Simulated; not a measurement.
# BAs (honeycomb monolayer): band edges against the vacuum level, part 2 of 2

Aim: where the band edges of BAs (honeycomb monolayer) lie below the vacuum, level by level.

Density functionals and G0W0, plane waves, PAW, Coulomb interaction cut off across the vacuum. Known limits of the many-body steps: not at the basis limit; coarse mesh for a sheet; no spin-orbit coupling.

So far. Step 4 (PBE0, 6×6×1 mesh): The gap stands +1.02 eV against PBE. Step 5 (G0W0@PBE, 108 bands, 9×9×1 mesh): The gap on the mesh goes from 0.76 eV to 1.29 eV, a correction of +0.53 eV. Between the two edge states, bare exchange in place of the xc potential would open the gap by 3.90 eV, and correlation takes back 3.36 eV.

**6. G0W0@PBE, 289 bands, 9×9×1 mesh**

Level of this step: G0W0 on PBE, plane waves, PAW.

Bands and screening cutoff are moved together, since each hides the error of the other.

Contents of input.yaml:

```yaml
crystal:
  lattice:
    - [3.3844929256, 0.0, 0.0]
    - [-1.6922464628, 2.9310568525, 0.0]
    - [0.0, 0.0, 23.2]
  atoms:
    - { symbol: B, position: [0.3333333333, 0.6666666667, 0.4998895178] }
    - { symbol: As, position: [0.6666666667, 0.3333333333, 0.5001104822] }
  periodic: [true, true, false]
kpoints:
  mp_grid: { grid: [9, 9, 1] }
hamiltonian:
  xc: pbe
scf:
  occupations: { method: fixed }
gw:
  n_empty_bands: 280
  ecut_chi: 66.0
  qp_bands: [v2, c2]
  qp_kpoints: band_edges
  screening: { model: contour_deformation }
```

Command:

```bash
$ dft run input.yaml --threads 3 --pin off --max-ram 92160MiB --backend cuda --events-out ev --progress --plain --runs-dir out --devices 1 --max-vram 13GiB  # rebuilt from the run's record
```

Numbers of over 12 decimals in the logs are rounded to 6 here.

What it wrote:

```text
GPUs: using 1 of 1 available (devices: 1).
[...]
GPU FFT provider: cuFFT
GPU libraries: cuBLAS 13.8.2, cuFFT 12.4.0, cuSOLVER 12.3.4
Crystal: 2 atoms, lattice volume = 230.147 Å³
Basis set: ecut = 420 eV, 4517 PW (Γ)
Bands: 13, of which v1, the nominal top of the filled ones, is band 9 counted from 1 (8 counted from 0)
Symmetry: 6 space group operations
[...]
k-points: 12 of 81 (time reversal used)
[...]
10    11      0.5700    -8.0295    -5.2473   -13.7982  0.6061     1.1963     1.0914  root ?
    11     8    -10.8892   -17.0813     3.6872   -13.0831  0.5454   -11.2271   -11.2003  root ?
    11     9     -4.9079   -13.4672     0.4611   -12.7283  0.6389    -5.1991    -5.1857  root
    11    10     -4.1525    -7.9116    -2.8832   -11.0685  0.6318    -3.8660    -3.8788  root
    11    11      1.5111    -3.2744    -3.7607    -7.1552  0.6794     1.6327     1.6311  root
[key lines of the parts left out:]
SCF converged after 6 iterations
Free energy (F): -5011.342156 eV
Fermi energy:    -4.907920 eV
```

Wall time 49 s (1 × NVIDIA H100 80GB HBM3 (shared by 6 runs) with 3 threads of AMD EPYC 7R13 (Zen 3), shared host); peak memory 1.6 GiB.

Numbers from this step:

* bands summed: 289
* plane waves in the screening matrix: 271
* G0W0 gap on the mesh: 1.307 eV
* k of the valence top: 0.3333, 0.3333, 0
* k of the conduction bottom: 0.3333, 0.3333, 0
* starting gap on the mesh: 0.7554 eV
* least direct G0W0 gap on the computed points: 1.307 eV

Against the run with 9×9×1 mesh, 99 empty bands, screening to 33 eV, the gap moves by +0.018 eV.

**7. G0W0@PBE, 611 bands, 9×9×1 mesh**

Edit input.yaml of step 6 so:

```diff
@@ -15,5 +15,6 @@
   occupations: { method: fixed }
+  convergence: { dr2_threshold: 1.0e-10 }
 gw:
-  n_empty_bands: 280
-  ecut_chi: 66.0
+  n_empty_bands: 602
+  ecut_chi: 110.0
   qp_bands: [v2, c2]
```

What it wrote:

```text
GPUs: using 1 of 1 available (devices: 1).
[...]
GPU FFT provider: cuFFT
GPU libraries: cuBLAS 13.8.2, cuFFT 12.4.0, cuSOLVER 12.3.4
Crystal: 2 atoms, lattice volume = 230.147 Å³
Basis set: ecut = 420 eV, 4517 PW (Γ)
Bands: 13, of which v1, the nominal top of the filled ones, is band 9 counted from 1 (8 counted from 0)
Symmetry: 6 space group operations
[...]
k-points: 12 of 81 (time reversal used)
[...]
10    11      0.5702    -8.0295    -5.3867   -13.7981  0.6156     1.0144     0.9522  root
    11     8    -10.8890   -17.0813     3.5656   -13.0831  0.5450   -11.3768   -11.3216  root ?
    11     9     -4.9078   -13.4672     0.3209   -12.7283  0.6369    -5.3637    -5.3258  root
    11    10     -4.1524    -7.9116    -3.0034   -11.0684  0.6292    -3.9956    -3.9990  root
    11    11      1.5113    -3.2744    -3.8068    -7.1550  0.6800     1.5856     1.5851  root
[key lines of the parts left out:]
SCF converged after 9 iterations
Free energy (F): -5011.342156 eV
Fermi energy:    -4.907758 eV
```

Wall time 55 s (1 × NVIDIA H100 80GB HBM3 (shared by 6 runs) with 3 threads); peak memory 2.6 GiB; 98 s of CPU time.

Numbers from this step:

```yaml
bands_summed: 611
plane_waves_in_the_screening_matrix: 573
g0w0_gap_on_the_mesh: 1.327 eV
k_of_the_valence_top: 0.3333, 0.3333, 0
k_of_the_conduction_bottom: 0.3333, 0.3333, 0
starting_gap_on_the_mesh: 0.7554 eV
least_direct_g0w0_gap_on_the_computed_points: 1.327 eV
```

Against the run with 9×9×1 mesh, 280 empty bands, screening to 66 eV, the gap moves by +0.020 eV.

**8. G0W0@PBE, 1116 bands, 9×9×1 mesh**

Edit input.yaml of step 7 so:

```diff
@@ -15,6 +15,5 @@
   occupations: { method: fixed }
-  convergence: { dr2_threshold: 1.0e-10 }
 gw:
-  n_empty_bands: 602
-  ecut_chi: 110.0
+  n_empty_bands: 1107
+  ecut_chi: 165.0
   qp_bands: [v2, c2]
```

What it wrote:

```text
GPUs: using 1 of 1 available (devices: 1).
[...]
GPU FFT provider: cuFFT
GPU libraries: cuBLAS 13.8.2, cuFFT 12.4.0, cuSOLVER 12.3.4
Crystal: 2 atoms, lattice volume = 230.147 Å³
Basis set: ecut = 420 eV, 4517 PW (Γ)
Bands: 13, of which v1, the nominal top of the filled ones, is band 9 counted from 1 (8 counted from 0)
Symmetry: 6 space group operations
[...]
k-points: 12 of 81 (time reversal used)
[...]
10    11      0.5700    -8.0295    -5.4666   -13.7982  0.5953     0.9006     0.8721  root ?
    11     8    -10.8892   -17.0813     3.5085   -13.0831  0.5431   -11.4542   -11.3789  root ?
    11     9     -4.9079   -13.4672     0.2589   -12.7283  0.6367    -5.4448    -5.3879  root
    11    10     -4.1525    -7.9116    -3.0606   -11.0685  0.6285    -4.0551    -4.0563  root
    11    11      1.5111    -3.2744    -3.8230    -7.1552  0.6791     1.5692     1.5689  root
[key lines of the parts left out:]
SCF converged after 6 iterations
Free energy (F): -5011.342156 eV
Fermi energy:    -4.907920 eV
```

Wall time 2.6 min (1 × NVIDIA H100 80GB HBM3 (shared by 6 runs) with 3 threads); peak memory 5.5 GiB.

This step gave:

- bands summed: 1116
- plane waves in the screening matrix: 1153
- G0W0 gap on the mesh: 1.332 eV
- k of the valence top: 0.3333, 0.3333, 0
- k of the conduction bottom: 0.3333, 0.3333, 0
- starting gap on the mesh: 0.7554 eV
- least direct G0W0 gap on the computed points: 1.332 eV

Against the run with 9×9×1 mesh, 602 empty bands, screening to 110 eV, the gap moves by +0.005 eV.

**9. Edges on one scale**

Energies in eV below the vacuum level of the top face. Times are wall times on 1 × NVIDIA H100 80GB HBM3 (shared by 6 runs) with 3 threads of AMD EPYC 7R13 (Zen 3), shared host, good to a factor of about two.

```tsv
level	mesh	ionisation potential	electron affinity	difference	time
PBE	6×6×1	4.90	4.16	0.74	7.4 s
HSE06	6×6×1	5.22	4.05	1.17	18 s
PBE0	6×6×1	5.51	3.76	1.76	11 s
G0W0@PBE, 108 bands	9×9×1	4.92	3.63	1.29	20 s
G0W0@PBE, 289 bands	9×9×1	5.18	3.88	1.31	49 s
G0W0@PBE, 611 bands	9×9×1	5.32	4.00	1.33	55 s
G0W0@PBE, 1116 bands	9×9×1	5.39	4.05	1.33	2.6 min
```

**10. Outcome**

| Property | Result |
| --- | --- |
| PBE | IP 4.90 eV, EA 4.16 eV |
| HSE06 | IP 5.22 eV, EA 4.05 eV |
| PBE0 | IP 5.51 eV, EA 3.76 eV |
| G0W0@PBE, 1116 bands (short of the band limit) | IP 5.39 eV, EA 4.05 eV |
| estimated G0W0 limit | IP 5.46 eV, EA 4.12 eV |
| known limits | not at the basis limit; coarse mesh for a sheet; no spin-orbit coupling |

What this shows: From 108 to 1116 bands the ionisation potential grows by +0.46 eV while the gap changes by +0.04 eV. A line in one over the bands estimates limits of 5.46 eV and 4.12 eV; the pair below gives 5.45 eV for the first. Absolute G0W0 levels, the valence edge above all, usually converge more slowly with bands than the gap, and all values hold for this one mesh. The mesh in the plane is coarse for a sheet; gap and any exciton binding can still move on denser ones. The many-body steps are scalar-relativistic: spin-orbit coupling is not in them.

[Paths, hosts, dates, memory and timing lines, banners, echoed tables and standing remarks are left out of the program output.]

[Logs are printed without paths, hosts, clocks, repeated set-up lines and the standing remarks that a program may print on its own settings, such as how far it seeks lower states.]

[Runs of the session that timed out or met a known fault of the program may be left out.]

[Cells called generated may have been cut or substituted from an entry of the Crystallography Open Database or the Materials Project.]

[Hosts, paths, dates, database ids (printed as entryN), source tags and the programs' standing remarks are cut or masked in the printed files.]
